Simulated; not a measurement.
# Ionisation potential and electron affinity of SnSO (1T monolayer (Janus))

Wanted: ionisation potential and electron affinity of SnSO (1T monolayer (Janus)) from density functionals and G0W0.

Program: an electronic-structure code. Level of theory: density functionals and G0W0, plane waves, PAW, Coulomb interaction cut off across the vacuum. Results are calculated unless marked as measured.

### Step 1. Set-up

The cell holds 3 atoms: 1 Sn, 1 O and 1 S. Cell: a = 3.463 Å, b = 3.463 Å, c = 28.200 Å, α = 90.0°, β = 90.0°, γ = 120.0°. Vacuum lies along c.

The structure was relaxed with PBE. The runs that relaxed it are not among those shown. The Coulomb interaction is cut off across the vacuum.

### Step 2. PBE, 6×6×1 mesh

The cheap functional maps the bands first; the places of the edges decide which points the dearer methods must see.

This step: DFT, PBE, plane waves, PAW; PAW set soft_1.

input.yaml

```yaml
crystal:
  lattice:
    - [3.4627542036, 0.0, 0.0]
    - [-1.7313771018, 2.9988331074, 0.0]
    - [0.0, 0.0, 28.2]
  atoms:
    - { symbol: Sn, position: [0.0, 0.0, 0.5105366103] }
    - { symbol: O, position: [0.3333333333, 0.6666666667, 0.5439475184] }
    - { symbol: S, position: [0.6666666667, 0.3333333333, 0.4560524816] }
  periodic: [true, true, false]
kpoints:
  mp_grid: { grid: [6, 6, 1] }
  band_path:
    path:
      - [0, 0, 0]
      - [0.5, 0, 0]
      - [0.3333333333333, 0.3333333333333, 0]
      - [0, 0, 0]
    npoints: 10
hamiltonian:
  xc: pbe
  pseudopotentials: { kind: paw, paw: { folder: soft_1 } }
scf:
  occupations: { method: fermi_dirac, width: 0.02 }
  n_extra_bands: 5
output:
  eigenvalues: true
  write_density: true
  write_potential: true
  elf: true
  volumetric_format: npy
```

Launch:

```bash
dft run input.yaml --threads 4 --pin off --max-ram 17510MiB --backend cpu --events-out ev --progress --plain --runs-dir out
```

Numbers of over 12 decimals in the logs are rounded to 6 here.

Output:

```text
scf.n_extra_bands = 5 over 13 filled bands (N_el = 26.0): the run solves 18 bands
Engine: dft, aarch64-unknown-linux-gnu
Pseudopotentials: kind: paw
Pseudopotential: Sn, paw, valence charge 14, recommended cutoff 420 eV (normal), soft_1/Sn.paw
Pseudopotential: O, paw, valence charge 6, recommended cutoff 420 eV (normal), soft_1/O.paw
Pseudopotential: S, paw, valence charge 6, recommended cutoff 420 eV (normal), soft_1/S.paw
Functional definition: PBE
  parameter kappa = 0.804
  parameter beta = 0.066725
  exchange = pbe_x(kappa = kappa, mu = beta*pi^2/3)
  correlation = pbe_c(beta = beta)
Crystal: 3 atoms, lattice volume = 292.835 Å³
Basis set: ecut = 420 eV, 5741 PW (Γ)
Bands: 18, of which v1, the nominal top of the filled ones, is band 13 counted from 1 (12 counted from 0)
Symmetry: 6 space group operations
Space group: P3m1 (ITA 156), of the structure as read, at distance tolerance 6.6e-5 Å
k-points: 7 of 36 (time reversal used)
Non-local potential: Sn, projectors of the file, l = 0: 2, l = 1: 2, l = 2: 2, l = 3: 1
Non-local potential: O, projectors of the file, l = 0: 2, l = 1: 2, l = 2: 1
Non-local potential: S, projectors of the file, l = 0: 2, l = 1: 2, l = 2: 1
PAW form: soft (Blöchl's): semilocal exchange-correlation on the pseudo side does not see the compensation charge
PAW one-centre angular grid: Sn, 590 points (default); XC on 64 Gauss nodes
PAW one-centre angular grid: O, 110 points (default); XC on 64 Gauss nodes
PAW one-centre angular grid: S, 110 points (default); XC on 64 Gauss nodes
Initial density: superposition of atomic densities (neutral atoms: chi_scale 0, normalization atom)
Initial wavefunctions: pseudopotential atomic-orbital guess
Functional: x = pbe(κ = 0.804, μ = 0.219515), c = pbe(β = 0.066725)
SCF iter   1: F=—  HF=-7495.523143 eV  |F-HF|=—  |Δ(HF+E_count)|=         —  Δρ=4.68e-2  dr2=7.49e0  ethr=3.10e-3  ⟨swp⟩=16.6  Hψ=1319  notcnv=0
preconditioner: auto → none  [insulator: Δε(μ)=1.372 eV  Ē_g=17.630 eV  σ=0.020 eV  W_gap=1.00  n_scr=16 (ndim 8)  ℏωp=11.1 eV  f_vac=0.778  D(μ)=0.00/eV (n_scr^D=0)  ε∞_Penn≈1.4]
SCF iter   2: F=—  HF=-7495.299414 eV  |F-HF|=—  |Δ(HF+E_count)|=   2.24e-1  Δρ=5.69e-2  dr2=1.23e1  ethr=3.10e-3  ⟨swp⟩=5.6  Hψ=467  notcnv=0  defer=7
SCF iter   3: F=—  HF=-7493.948855 eV  |F-HF|=—  |Δ(HF+E_count)|=    1.35e0  Δρ=1.40e-2  dr2=2.93e0  ethr=3.10e-3  ⟨swp⟩=5.9  Hψ=443  notcnv=0  defer=6
SCF iter   4: F=—  HF=-7493.600596 eV  |F-HF|=—  |Δ(HF+E_count)|=   3.48e-1  Δρ=8.12e-3  dr2=1.91e-1  ethr=3.10e-3  ⟨swp⟩=3.7  Hψ=220  notcnv=0  defer=6
SCF iter   5: F=—  HF=-7493.587462 eV  |F-HF|=—  |Δ(HF+E_count)|=   1.31e-2  Δρ=3.20e-3  dr2=3.90e-2  ethr=7.35e-4  ⟨swp⟩=4.6  Hψ=350  notcnv=0  defer=6
SCF iter   6: F=—  HF=-7493.581998 eV  |F-HF|=—  |Δ(HF+E_count)|=   5.46e-3  Δρ=1.10e-3  dr2=5.68e-3  ethr=1.50e-4  ⟨swp⟩=4.1  Hψ=275  notcnv=0  defer=6
SCF iter   7: F=—  HF=-7493.581289 eV  |F-HF|=—  |Δ(HF+E_count)|=   7.08e-4  Δρ=2.02e-4  dr2=1.65e-4  ethr=2.19e-5  ⟨swp⟩=3.9  Hψ=260  notcnv=0  defer=6
SCF iter   8: F=—  HF=-7493.581328 eV  |F-HF|=—  |Δ(HF+E_count)|=   3.84e-5  Δρ=4.59e-5  dr2=7.78e-6  ethr=6.35e-7  ⟨swp⟩=3.4  Hψ=267  notcnv=0  defer=6
SCF iter   9: F=—  HF=-7493.581379 eV  |F-HF|=—  |Δ(HF+E_count)|=   5.16e-5  Δρ=1.43e-5  dr2=1.41e-6  ethr=2.99e-8  ⟨swp⟩=3.1  Hψ=266  notcnv=0  defer=6
SCF iter  10: F=—  HF=-7493.581379 eV  |F-HF|=—  |Δ(HF+E_count)|=   1.95e-7  Δρ=4.31e-6  dr2=1.82e-7  ethr=5.42e-9  ⟨swp⟩=2.6  Hψ=217  notcnv=0  defer=6
SCF iter  11: F=-7493.581379 eV  HF=-7493.581379 eV  |F-HF|=2.97e-9  |Δ(HF+E_count)|=   3.41e-8  Δρ=1.23e-6  dr2=3.61e-9  ethr=3.85e-10  ⟨swp⟩=15.3  Hψ=594  notcnv=0
SCF 1 converged in 11 iterations: F = -7493.581379 eV  dr2 = 3.61e-9
[...]
NSCF: frozen V_eff on 31 k-points
WARN: The output density's exchange-correlation potential varies sharply where the density is thin. Do not read a vacuum level from v_tot or v_xc, or from such a field of the output density. On a cell that repeats whose density bears no net charge and no dipole along the vacuum's axis use v_es (v_loc + v_h of the components); under efield.dipole_correction with no amplitude use v_es + v_field, which holds any externa [...]
SCF converged after 11 iterations
Free energy (F): -7493.581379 eV
Harris-Foulkes:  -7493.581379 eV  (|F-HF|=2.97e-9)
Internal energy: -7493.581379 eV  (E = F + TS)
E sigma→0 (E₀):  -7493.581379 eV
Fermi energy:    -5.942325 eV
--- Per-component energies (eV) ---
  E_band       = -474.321706
  E_kinetic    = 441.253049
  E_local      = -36289.032871  (includes V_loc(G=0)·N_el)
  E_nonlocal   = 231.877568
  E_hartree    = 17887.031126
  E_xc         = -284.884034
  E_vxc        = -252.578436  (∫ρ·V_xc dr)
  E_paw        = -5143.145916  (= ΣΔE_a)
  E_vpaw       = -379.905021  (= ΣTr[D̂ρ^β])
  E_aug_tail   = 0.001015  (compensation charges beyond the density's cutoff)
  E_ewald      = 15663.318683
  E_smearing   = -0.000000  (= −TS)
  E_closure    = 0.000000  (closes the sum)
  Σ components = -7493.581379   (vs F -7493.581379, Δ=0.00e0)
--- Band table (eV; the first three rows and the last of 7) ---
  k-point 0: bands = [... 9 lower, -9.0106, -7.9746, -6.3767, -6.3767, -5.5218, -1.7730 (-1.7730°), -0.4259 (-0.4306°), -0.2252, ... 1 higher]
  k-point 1: bands = [... 9 lower, -9.2872, -7.8901, -7.6725, -6.5983, -4.6407, -1.5036 (-1.5035°), -0.1905 (-0.1917°), 0.2080, ... 1 higher]
  k-point 2: bands = [... 9 lower, -9.8118, -8.8375, -7.6090, -6.9280, -4.1490, -1.8036, 0.1937 (0.1937°), 1.2478, ... 1 higher]
  k-point 6: bands = [... 9 lower, -10.3908, -10.0076, -7.8067, -7.3797, -3.4369, -0.3365, 0.5569, 0.7769, ... 1 higher]
  ° read free of the cell's end (the report's vacuum.weakly_bound_levels)
```

It took 4.2 s on 4 threads of Arm Neoverse V1, shared host; peak memory 0.48 GiB; 15 s of CPU time.

Numbers from this step:

```
filled bands                    : 13
gap                             : 0.8549 eV
valence top at                  : Γ
conduction bottom at            : Γ
least direct gap                : 0.8549 eV
cell height                     : 28.20 Å
thickness between outer atoms   : 2.479 Å
ionisation potential (top face) : 6.432 eV
electron affinity (top face)    : 5.577 eV
```

The gap is direct, at Γ.

Table of planar mean of the electrostatic potential energy by height above the sheet's middle:

```tsv
height above the sheet's middle (Å)	planar mean of the electrostatic potential energy (eV)
-8.22	-0.0550
-7.78	-0.0547
-7.34	-0.0550
-6.90	-0.0547
-6.46	-0.0551
-6.02	-0.0546
-5.58	-0.0552
-5.14	-0.0548
-4.70	-0.0559
-4.26	-0.0574
-3.82	-0.0669
-3.38	-0.102
-2.94	-0.249
-2.50	-0.853
-2.06	-3.37
-1.62	-9.88
-1.18	-12.4
-0.73	-11.8
-0.29	-13.1
0.29	-12.5
0.73	-15.4
1.18	-13.5
1.62	-6.78
2.06	-1.26
2.50	-0.249
2.94	-0.0147
3.38	0.0367
3.82	0.0513
4.26	0.0532
4.70	0.0550
5.14	0.0543
5.58	0.0552
6.02	0.0545
6.46	0.0551
6.90	0.0546
7.34	0.0551
7.78	0.0546
8.22	0.0550
```

### Step 3. HSE06, 6×6×1 mesh

The screened hybrid is the usual rung above semilocal functionals: a quarter of exact exchange, cut off beyond a few ångström.

This step: DFT, HSE06, plane waves, PAW; PAW set soft_1.

input.yaml

```yaml
crystal:
  lattice:
    - [3.4627542036, 0.0, 0.0]
    - [-1.7313771018, 2.9988331074, 0.0]
    - [0.0, 0.0, 28.2]
  atoms:
    - { symbol: Sn, position: [0.0, 0.0, 0.5105366103] }
    - { symbol: O, position: [0.3333333333, 0.6666666667, 0.5439475184] }
    - { symbol: S, position: [0.6666666667, 0.3333333333, 0.4560524816] }
  periodic: [true, true, false]
kpoints:
  mp_grid: { grid: [6, 6, 1] }
  band_path:
    path: [[0.0, 0.0, 0.0], [0.5, 0.0, 0.0], [0.3333333333, 0.3333333333, 0.0]]
    npoints: 1
hamiltonian:
  xc: hse06
  pseudopotentials: { kind: paw, paw: { folder: soft_1 } }
scf:
  occupations: { method: fixed }
  n_extra_bands: 5
  convergence: { dr2_threshold: 1.0e-10 }
output:
  eigenvalues: true
```

Output:

```text
[...]
davidson cushion auto → on  (no smearing: the cushion is to keep the highest requested band from converging to the state above it; pin scf.eigensolver.cushion to override)
Crystal: 3 atoms, lattice volume = 292.835 Å³
Basis set: ecut = 420 eV, 5741 PW (Γ)
Bands: 18, of which v1, the nominal top of the filled ones, is band 13 counted from 1 (12 counted from 0)
Symmetry: 6 space group operations
[...]
k-points: 7 of 36 (time reversal used)
[...]
iter 1 solved again at ethr=2.92e-2 eV; its pass at ethr=1.00e-1 eV (dr2=7.58e0 eV) is discarded
[...]
SCF iter   8: F=-7493.583373 eV  HF=-7493.583416 eV  |F-HF|=4.31e-5  |Δ(HF+E_count)|=   2.44e-6  Δρ=1.07e-4  dr2=5.54e-5  ethr=5.46e-7  ⟨swp⟩=4.7  Hψ=428  notcnv=0  defer=2
SCF 1 stopped early in 8 iterations: F = -7493.583373 eV  dr2 = 5.54e-5
[...]
NSCF: frozen V_eff on 3 k-points
hybrid SCF converged: 2 outer / 16 inner (+8 warm-up), last move |dexx| = 5.89e-7 eV, tail = 1.03e-8 eV
Stability not checked: this state was not tested for a lower state beside it, because the functional holds exact exchange (a hybrid, or Hartree-Fock), whose exchange loop this test does not read (fock_operator; see scf.lower_state_search)
Free energy (F): -7497.882179 eV
Frozen-core exchange: fock
[...]
Internal energy: -7497.882179 eV  (E = F + TS)
E sigma→0 (E₀):  -7497.882179 eV
Fermi energy:    -7.014749 eV
[...]
--- Band table (eV; the first three rows and the last of 7) ---
  k-point 0: bands = [... 9 lower, -10.0521, -9.0734, -7.0147, -7.0147, -5.2809, -1.3648, -0.2793, -0.1254, ... 1 higher]
  k-point 1: bands = [... 9 lower, -10.3466, -8.8333, -8.5277, -7.2590, -4.3246, -1.0607, 0.0202, 0.3448, ... 1 higher]
  k-point 2: bands = [... 9 lower, -10.9053, -9.8814, -8.5611, -7.6321, -3.7653, -1.3759, 0.6499, 1.4859, ... 1 higher]
  k-point 6: bands = [... 9 lower, -11.5971, -11.0398, -8.8679, -8.1303, -2.9434, 0.1784, 1.2069, 1.4239, ... 1 higher]
  the weakly bound empty levels are not read free of the cell's end (exact_exchange)
```

It took 58 s on 4 threads; peak memory 3.6 GiB.

This step gave:

- gap: 1.734 eV
- valence top at: Γ
- conduction bottom at: Γ
- least direct gap: 1.734 eV
- cell height: 28.20 Å
- thickness between outer atoms: 2.479 Å
- ionisation potential (top face): 7.043 eV
- electron affinity (top face): 5.309 eV
- exact-exchange fraction: 0.25

The gap stands +0.88 eV against PBE.

### Step 4. PBE0, 6×6×1 mesh

PBE0 differs from HSE06 by long-range exchange, so the pair shows what that tail is worth.

This step: DFT, PBE0, plane waves, PAW; PAW set soft_1.

Changes to input.yaml since step 3:

```diff
@@ -16,3 +16,3 @@
 hamiltonian:
-  xc: hse06
+  xc: pbe0
   pseudopotentials: { kind: paw, paw: { folder: soft_1 } }
@@ -21,4 +21,7 @@
   n_extra_bands: 5
-  convergence: { dr2_threshold: 1.0e-10 }
 output:
   eigenvalues: true
+  write_density: true
+  write_potential: true
+  elf: true
+  volumetric_format: npy
```

Output:

```text
[...]
Crystal: 3 atoms, lattice volume = 292.835 Å³
Basis set: ecut = 420 eV, 5741 PW (Γ)
Bands: 18, of which v1, the nominal top of the filled ones, is band 13 counted from 1 (12 counted from 0)
Symmetry: 6 space group operations
[...]
k-points: 7 of 36 (time reversal used)
[...]
k-point 0: bands = [... 9 lower, -10.4413, -9.4791, -7.3862, -7.3862, -4.9538, -1.0249, -0.0937, 0.0207, ... 1 higher]
  k-point 1: bands = [... 9 lower, -10.7406, -9.2333, -8.9197, -7.6330, -3.9779, -0.7083, 0.2431, 0.5037, ... 1 higher]
  k-point 2: bands = [... 9 lower, -11.3051, -10.2909, -8.9575, -8.0111, -3.4080, -1.0231, 0.9956, 1.7146, ... 1 higher]
  k-point 6: bands = [... 9 lower, -12.0190, -11.4540, -9.2727, -8.5183, -2.5674, 0.5467, 1.5815, 1.8003, ... 1 higher]
  the weakly bound empty levels are not read free of the cell's end (exact_exchange)
[key lines of the parts left out:]
Free energy (F): -7497.419277 eV
Fermi energy:    -7.386201 eV
```

Wall time 56 s (4 threads); peak memory 3.6 GiB.

Numbers from this step:

```yaml
gap: 2.432 eV
valence_top_at: Γ
conduction_bottom_at: Γ
least_direct_gap: 2.432 eV
ionisation_potential_top_face: 7.416 eV
electron_affinity_top_face: 4.984 eV
```

The gap stands +1.58 eV against PBE.

(Part 1 of 2 ends here.)

[Paths, hosts, dates, memory and timing lines, banners, echoed tables and standing remarks are left out of the program output.]

[Logs are printed without paths, hosts, clocks, repeated set-up lines and the standing remarks that a program may print on its own settings, such as how far it seeks lower states.]

[Runs of the session that timed out or met a known fault of the program may be left out.]

[Cells called generated may have been cut or substituted from an entry of the Crystallography Open Database or the Materials Project.]

[Hosts, paths, dates, database ids (printed as entryN), source tags and the programs' standing remarks are cut or masked in the printed files.]
